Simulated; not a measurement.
Rows from a G0W0 calculation on Zr2CO2/Zr2CO2 (MXene bilayer) (G0W0 on LDA, plane waves, PAW; PAW set soft_1; 6×6×1 mesh, 156 empty bands, screening to 30 eV, PAW set soft_1 files), in eV. Spin-orbit coupling is left out.

```csv
row,Σx,Σc,Vxc,Z
A,-12.11,-3.44,-16.74,0.76
B,-12.69,-3.51,-17.41,0.75
C,-11.05,-4.38,-16.89,0.76
D,-18.81,2.62,-16.70,0.74
E,-18.50,2.14,-16.98,0.75
F,-18.58,2.57,-16.53,0.74
```

Q: Which rows are filled states and which are empty ones, and how can one tell?

Filled: D, E and F. Empty: A, B and C. The sign of Σc tells: for a filled state bare exchange, which holds its interaction with itself, lies below Vxc (Σx − Vxc is -1.5 eV or lower here) and screening gives part back as a positive Σc. For an empty state Σx lies above Vxc (+4.6 eV or more) and the Coulomb hole leaves Σc negative.

Wall times in the study that this comes from, which may hold more runs than are used here (Zr2CO2, 10 atoms, cutoff 420 eV), all on 8 threads of Arm Neoverse V2, shared host:

| run | level | k-mesh | empty bands | screening cutoff | frequencies | runs | wall time |
| --- | --- | --- | --- | --- | --- | --- | --- |
| cell relaxation | LDA | 9×9×1 | – | – | – | 3 | 30 to 42 s each |
| SCF and bands | LDA | 6×6×1 | – | – | – | 3 | 4.3 to 7.2 s each |
| SCF | LDA | 12×12×1 | – | – | – | 3 | 5 to 7.7 s each |
| G0W0 | LDA | 6×6×1 | 392 | 55 eV | contour deformation | 1 | 3.2 min |
| SCF and bands | HSE06 | 6×6×1 | – | – | – | 3 | 64 to 78 s each |
| SCF and bands | LDA, spin-orbit | 6×6×1 | – | – | – | 3 | 18 to 28 s each |
| G0W0 | LDA | 6×6×1 | 157 | 30 eV | contour deformation | 1 | 46 s |
| G0W0 | HSE06 | 6×6×1 | 182 | 33 eV | contour deformation | 1 | 3.8 min |
| G0W0 | LDA | 6×6×1 | 388 | 55 eV | contour deformation | 1 | 1.8 min |
| G0W0 | LDA | 6×6×1 | 156 | 30 eV | contour deformation | 1 | 36 s |
| G0W0 | LDA | 6×6×1 | 408 | 55 eV | contour deformation | 1 | 3.4 min |
| G0W0 | LDA | 6×6×1 | 164 | 30 eV | contour deformation | 1 | 49 s |

[Paths, hosts, dates, memory and timing lines, banners, echoed tables and standing remarks are left out of the program output.]

[Logs are printed without paths, hosts, clocks, repeated set-up lines and the standing remarks that a program may print on its own settings, such as how far it seeks lower states.]

[Runs of the session that timed out or met a known fault of the program may be left out.]

[Cells called generated may have been cut or substituted from an entry of the Crystallography Open Database or the Materials Project.]

[Hosts, paths, dates, database ids (printed as entryN), source tags and the programs' standing remarks are cut or masked in the printed files.]
